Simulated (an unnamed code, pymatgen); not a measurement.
**Na₃Sr: diffraction from a script**

Aim: the powder lines of Na3Sr, from the structure by a short script. The structure is made up (other elements in a known structure type) and was relaxed with DFT (PBE) in that symmetry; it need not be stable.

Library: pymatgen 2026.9.24; kinematic powder X-ray diffraction, neutral independent atoms without anomalous dispersion, Lorentz-polarisation factor of an unpolarised beam without monochromator. For the neutron runs: kinematic powder neutron diffraction, constant wavelength, bound coherent scattering lengths of natural elements, Lorentz factor 1/(sin² θ cos θ), nuclear scattering alone.

## Run 1: Cu Kα1 X-rays, λ = 1.54056 Å

File sample.cif:

```cif
data_sample
_cell_length_a 7.88157
_cell_length_b 7.88157
_cell_length_c 6.24431
_cell_angle_alpha 90.0000
_cell_angle_beta 90.0000
_cell_angle_gamma 120.0000
_space_group_name_H-M_alt 'P6_3/mmc'
_space_group_IT_number 194
loop_
_space_group_symop_operation_xyz
  'x,y,z'
  '-x,-y,-z'
  'x-y,x,z+1/2'
  '-x+y,-x,-z+1/2'
  '-y,x-y,z'
  'y,-x+y,-z'
  '-x,-y,z+1/2'
  'x,y,-z+1/2'
  '-x+y,-x,z'
  'x-y,x,-z'
  'y,-x+y,z+1/2'
  '-y,x-y,-z+1/2'
  '-y,-x,-z+1/2'
  'y,x,z+1/2'
  '-x,-x+y,-z'
  'x,x-y,z'
  '-x+y,y,-z+1/2'
  'x-y,-y,z+1/2'
  'y,x,-z'
  '-y,-x,z'
  'x,x-y,-z+1/2'
  '-x,-x+y,z+1/2'
  'x-y,-y,-z'
  '-x+y,y,z'
loop_
_atom_site_label
_atom_site_type_symbol
_atom_site_fract_x
_atom_site_fract_y
_atom_site_fract_z
_atom_site_occupancy
  Sr1 Sr 0.333333 0.666667 0.750000 1
  Na1 Na 0.15826 0.31652 0.250000 1
```

Contents of run.py:

```python
from pymatgen.analysis.diffraction.xrd import XRDCalculator
from pymatgen.core import Structure

s = Structure.from_file("sample.cif")
print(s.composition.formula, "|", len(s), "sites | density %.3f g/cm^3" % s.density)
calc = XRDCalculator(wavelength="CuKa1", debye_waller_factors={"Sr": 1.28, "Na": 2.36})
pat = calc.get_pattern(s, two_theta_range=(0, 60))
print("2theta      d       I   hkl x multiplicity")
for tt, d, i, hkls in zip(pat.x, pat.d_hkls, pat.y, pat.hkls):
    if i >= 1:
        print("%7.3f %7.4f %7.2f  " % (tt, d, i) + " ".join("(" + " ".join(map(str, h["hkl"])) + ")x%d" % h["multiplicity"] for h in hkls))
```

```console
$ python run.py
```

```text
Na6 Sr2 | 8 sites | density 1.548 g/cm^3
2theta      d       I   hkl x multiplicity
 12.959  6.8256   14.72  (1 0 -1 0)x6
 19.249  4.6072   53.38  (1 0 -1 1)x12
 22.544  3.9408   22.63  (2 -1 -1 0)x6
 26.088  3.4128   24.03  (2 0 -2 0)x6
 28.566  3.1222   25.29  (0 0 0 2)x2
 29.809  2.9947  100.00  (2 0 -2 1)x12
 31.483  2.8392    3.49  (1 0 -1 2)x12
 34.744  2.5798    5.73  (3 -1 -2 0)x12
 36.693  2.4472   12.38  (2 -1 -1 2)x12
 37.696  2.3844   14.22  (3 -1 -2 1)x24
 39.070  2.3036   14.73  (2 0 -2 2)x12
 39.577  2.2752    4.78  (3 0 -3 0)x6
 45.523  1.9909    5.16  (1 0 -1 3)x12
 45.575  1.9888    4.97  (3 -1 -2 2)x24
 46.024  1.9704   16.71  (4 -2 -2 0)x6
 48.019  1.8931    1.12  (4 -1 -3 0)x12
 49.532  1.8388    4.79  (3 0 -3 2)x12
 50.324  1.8117    7.98  (4 -1 -3 1)x24
 51.376  1.7770   17.27  (2 0 -2 3)x12
 53.668  1.7064    2.39  (4 0 -4 0)x6
 55.067  1.6663   17.49  (4 -2 -2 2)x12
 55.803  1.6461   12.34  (4 0 -4 1)x12
 56.784  1.6199    4.07  (3 -1 -2 3)x24
 56.829  1.6188    1.32  (4 -1 -3 2)x24
 59.132  1.5611    2.29  (0 0 0 4)x2
```

Run time: 1.5 s on 4 threads of AMD EPYC 7B13 (Zen 3), on a shared host, peak memory 0.17 GiB.

25 lines are printed; the strongest is 201 at 29.81° (d = 2.995 Å).

## Run 2: neutrons of λ = 1.622 Å

run.py:

```python
from pymatgen.analysis.diffraction.neutron import NDCalculator
from pymatgen.core import Lattice, Structure

s = Structure.from_spacegroup(
    "P6_3/mmc", Lattice.hexagonal(7.88157, 6.24431),
    ["Sr", "Na"],
    [[1/3, 2/3, 0.75],
     [0.15826, 0.31652, 0.25]], tol=1e-3)
print(s.composition.formula, "|", len(s), "sites | density %.3f g/cm^3" % s.density)
calc = NDCalculator(wavelength=1.622, debye_waller_factors={"Sr": 0.34, "Na": 0.4})
pat = calc.get_pattern(s, two_theta_range=(10, 70))
print("2theta      d       I   hkl x multiplicity")
for tt, d, i, hkls in zip(pat.x, pat.d_hkls, pat.y, pat.hkls):
    if i >= 2:
        print("%7.3f %7.4f %7.2f  " % (tt, d, i) + " ".join("(" + " ".join(map(str, h["hkl"])) + ")x%d" % h["multiplicity"] for h in hkls))
```

```console
$ python run.py
```

```text
Na6 Sr2 | 8 sites | density 1.548 g/cm^3
2theta      d       I   hkl x multiplicity
 20.277  4.6072   10.83  (1 0 -1 1)x12
 23.752  3.9408    4.40  (2 -1 -1 0)x6
 27.494  3.4128   21.53  (2 0 -2 0)x6
 30.111  3.1222   24.44  (0 0 0 2)x2
 31.425  2.9947  100.00  (2 0 -2 1)x12
 36.644  2.5798    2.91  (3 -1 -2 0)x12
 38.707  2.4472    3.47  (2 -1 -1 2)x12
 39.770  2.3844    2.70  (3 -1 -2 1)x24
 41.226  2.3036   19.97  (2 0 -2 2)x12
 48.077  1.9909    2.12  (1 0 -1 3)x12
 48.133  1.9888    3.53  (3 -1 -2 2)x24
 48.610  1.9704   28.85  (4 -2 -2 0)x6
 53.187  1.8117    4.23  (4 -1 -3 1)x24
 54.308  1.7770   36.65  (2 0 -2 3)x12
 56.753  1.7064    5.48  (4 0 -4 0)x6
 58.249  1.6663   42.23  (4 -2 -2 2)x12
 59.036  1.6461   30.49  (4 0 -4 1)x12
 62.599  1.5611    6.52  (0 0 0 4)x2
 64.545  1.5189    4.50  (5 -2 -3 1)x24
 65.588  1.4974    8.66  (4 0 -4 2)x12
 69.679  1.4196    8.16  (2 0 -2 4)x12
```

It took 1.4 s on 4 threads of AMD EPYC 7B13 (Zen 3), with other jobs on the host, peak memory 0.17 GiB.

21 lines are printed; the strongest is 201 at 31.43° (d = 2.995 Å).

## Run 3

run.py:

```python
from pymatgen.analysis.diffraction.xrd import XRDCalculator
from pymatgen.io.cif import CifParser

s = CifParser("sample.cif", occupancy_tolerance=1.01).parse_structures(primitive=False)[0]
print(s.composition.formula, "|", len(s), "sites | density %.3f g/cm^3" % s.density)
calc = XRDCalculator(wavelength=0.154, debye_waller_factors={"Sr": 0.52, "Na": 0.67})
pat = calc.get_pattern(s, two_theta_range=(10, 90))
rows = sorted(zip(pat.y, pat.x, pat.d_hkls, pat.hkls), key=lambda r: -r[0])[:25]
print("the strongest lines\n     I   2theta       d  hkl")
for i, tt, d, hkls in rows:
    print("%6.1f %8.3f %7.4f  " % (i, tt, d) + " ".join("(" + " ".join(map(str, h["hkl"])) + ")x%d" % h["multiplicity"] for h in hkls))
```

```console
$ python run.py
```

```text
Na6 Sr2 | 8 sites | density 1.548 g/cm^3
the strongest lines
     I   2theta       d  hkl
 100.0   10.254  0.8616  (8 -2 -6 3)x24
  64.5   10.005  0.8830  (8 -3 -5 3)x24 (7 0 -7 3)x12
  59.6   11.376  0.7769  (10 -4 -6 1)x24
  57.8   10.606  0.8332  (8 -4 -4 4)x12
  56.4   12.203  0.7244  (10 -2 -8 2)x24
  55.7   10.237  0.8630  (2 0 -2 7)x12
  53.8   11.717  0.7544  (8 -2 -6 5)x24
  49.7   12.048  0.7337  (6 -2 -4 7)x24
  49.4   10.174  0.8684  (8 -1 -7 2)x24
  45.4   10.452  0.8454  (8 0 -8 1)x12
  45.4   12.063  0.7328  (10 -4 -6 3)x24
  42.9   10.208  0.8655  (9 -4 -5 1)x24
  40.8   10.357  0.8531  (5 -1 -4 6)x24
  40.3   11.510  0.7679  (6 0 -6 6)x12
  39.6   13.156  0.6722  (10 -2 -8 4)x24
  37.2   10.658  0.8291  (9 -3 -6 2)x24
  36.6   11.500  0.7686  (8 -3 -5 5)x24 (7 0 -7 5)x12
  36.0   11.179  0.7905  (4 0 -4 7)x12
  33.0   11.195  0.7895  (8 0 -8 3)x12
  32.5   11.297  0.7823  (8 -1 -7 4)x24
  32.3   12.182  0.7257  (4 -2 -2 8)x12
  32.3   10.099  0.8749  (6 -1 -5 5)x24
  32.1   11.869  0.7447  (10 -2 -8 0)x12
  31.9   10.967  0.8058  (9 -4 -5 3)x24
  30.0   12.437  0.7109  (10 -1 -9 1)x24 (11 -5 -6 1)x24
```

It took 14 s on 4 threads of AMD EPYC 7B13 (Zen 3), on a shared host, peak memory 0.91 GiB.

What went wrong?

The fault: wavelength typed in nm, read as angstrom. Wavelengths are read in Å: 0.154 nm is 1.54 Å. At a tenth of the wavelength every line of note sits under 10° and the range holds only very high orders. This output isn't the pattern of the compound under the conditions meant.

## Run 4: X-rays of λ = 0.4959 Å

Contents of run.py:

```python
from pymatgen.analysis.diffraction.xrd import XRDCalculator
from pymatgen.core import Structure

s = Structure.from_file("sample.cif")
print(s.composition.formula, "|", len(s), "sites | density %.3f g/cm^3" % s.density)
calc = XRDCalculator(wavelength=0.4959)
pat = calc.get_pattern(s, two_theta_range=(1, 20))
print("two_theta,d_spacing,intensity,reflections")
for tt, d, i, hkls in zip(pat.x, pat.d_hkls, pat.y, pat.hkls):
    if i < 1:
        continue
    print(f"{tt:.3f},{d:.4f},{i:.2f}," + " ".join("(" + " ".join(map(str, h["hkl"])) + ")x%d" % h["multiplicity"] for h in hkls))
```

```console
$ python run.py
```

```text
Na6 Sr2 | 8 sites | density 1.548 g/cm^3
two_theta,d_spacing,intensity,reflections
4.164,6.8256,12.51,(1 0 -1 0)x6
6.170,4.6072,47.03,(1 0 -1 1)x12
7.215,3.9408,20.34,(2 -1 -1 0)x6
8.333,3.4128,23.03,(2 0 -2 0)x6
9.110,3.1222,24.92,(0 0 0 2)x2
9.499,2.9947,100.00,(2 0 -2 1)x12
10.020,2.8392,3.32,(1 0 -1 2)x12
11.030,2.5798,5.85,(3 -1 -2 0)x12
11.630,2.4472,12.60,(2 -1 -1 2)x12
11.938,2.3844,14.44,(3 -1 -2 1)x24
12.358,2.3036,16.69,(2 0 -2 2)x12
12.513,2.2752,5.01,(3 0 -3 0)x6
14.308,1.9909,5.84,(1 0 -1 3)x12
14.324,1.9888,5.80,(3 -1 -2 2)x24
14.458,1.9704,21.07,(4 -2 -2 0)x6
15.052,1.8931,1.27,(4 -1 -3 0)x12
15.499,1.8388,5.64,(3 0 -3 2)x12
15.733,1.8117,9.65,(4 -1 -3 1)x24
16.041,1.7770,23.83,(2 0 -2 3)x12
16.710,1.7064,3.43,(4 0 -4 0)x6
17.115,1.6663,25.66,(4 -2 -2 2)x12
17.327,1.6461,18.32,(4 0 -4 1)x12
17.609,1.6199,5.14,(3 -1 -2 3)x24
17.622,1.6188,1.67,(4 -1 -3 2)x24
18.278,1.5611,3.60,(0 0 0 4)x2
18.791,1.5189,6.89,(5 -2 -3 1)x24
19.063,1.4974,4.57,(4 0 -4 2)x12
19.165,1.4895,3.39,(5 -1 -4 0)x12
19.673,1.4514,3.05,(2 -1 -1 4)x12
```

Run time: 1.5 s on 4 threads of AMD EPYC 7B13 (Zen 3), on a shared host, peak memory 0.18 GiB.

29 lines are printed; the strongest is 201 at 9.50° (d = 2.995 Å).

**Reading.** The cell of run 1 is hexagonal, P6_3/mmc. In the true structure no condition holds for general hkl: the lattice is primitive. Further conditions: hhl: l=2n (conditions on zones mark glide planes, those on rows screw axes). Absences alone leave P31c, P-31c, P6_3mc, P-62c and P6_3/mmc; intensities must choose among them. pymatgen writes hexagonal indices with four numbers and prints one member of each family of equal d, which need not be the member that the centring allows; its multiplicities count absent members too.

[Logs are printed without paths, hosts, clocks, repeated set-up lines and the standing remarks that a program may print on its own settings, such as how far it seeks lower states.]

[A formula made up here can match a known compound.]
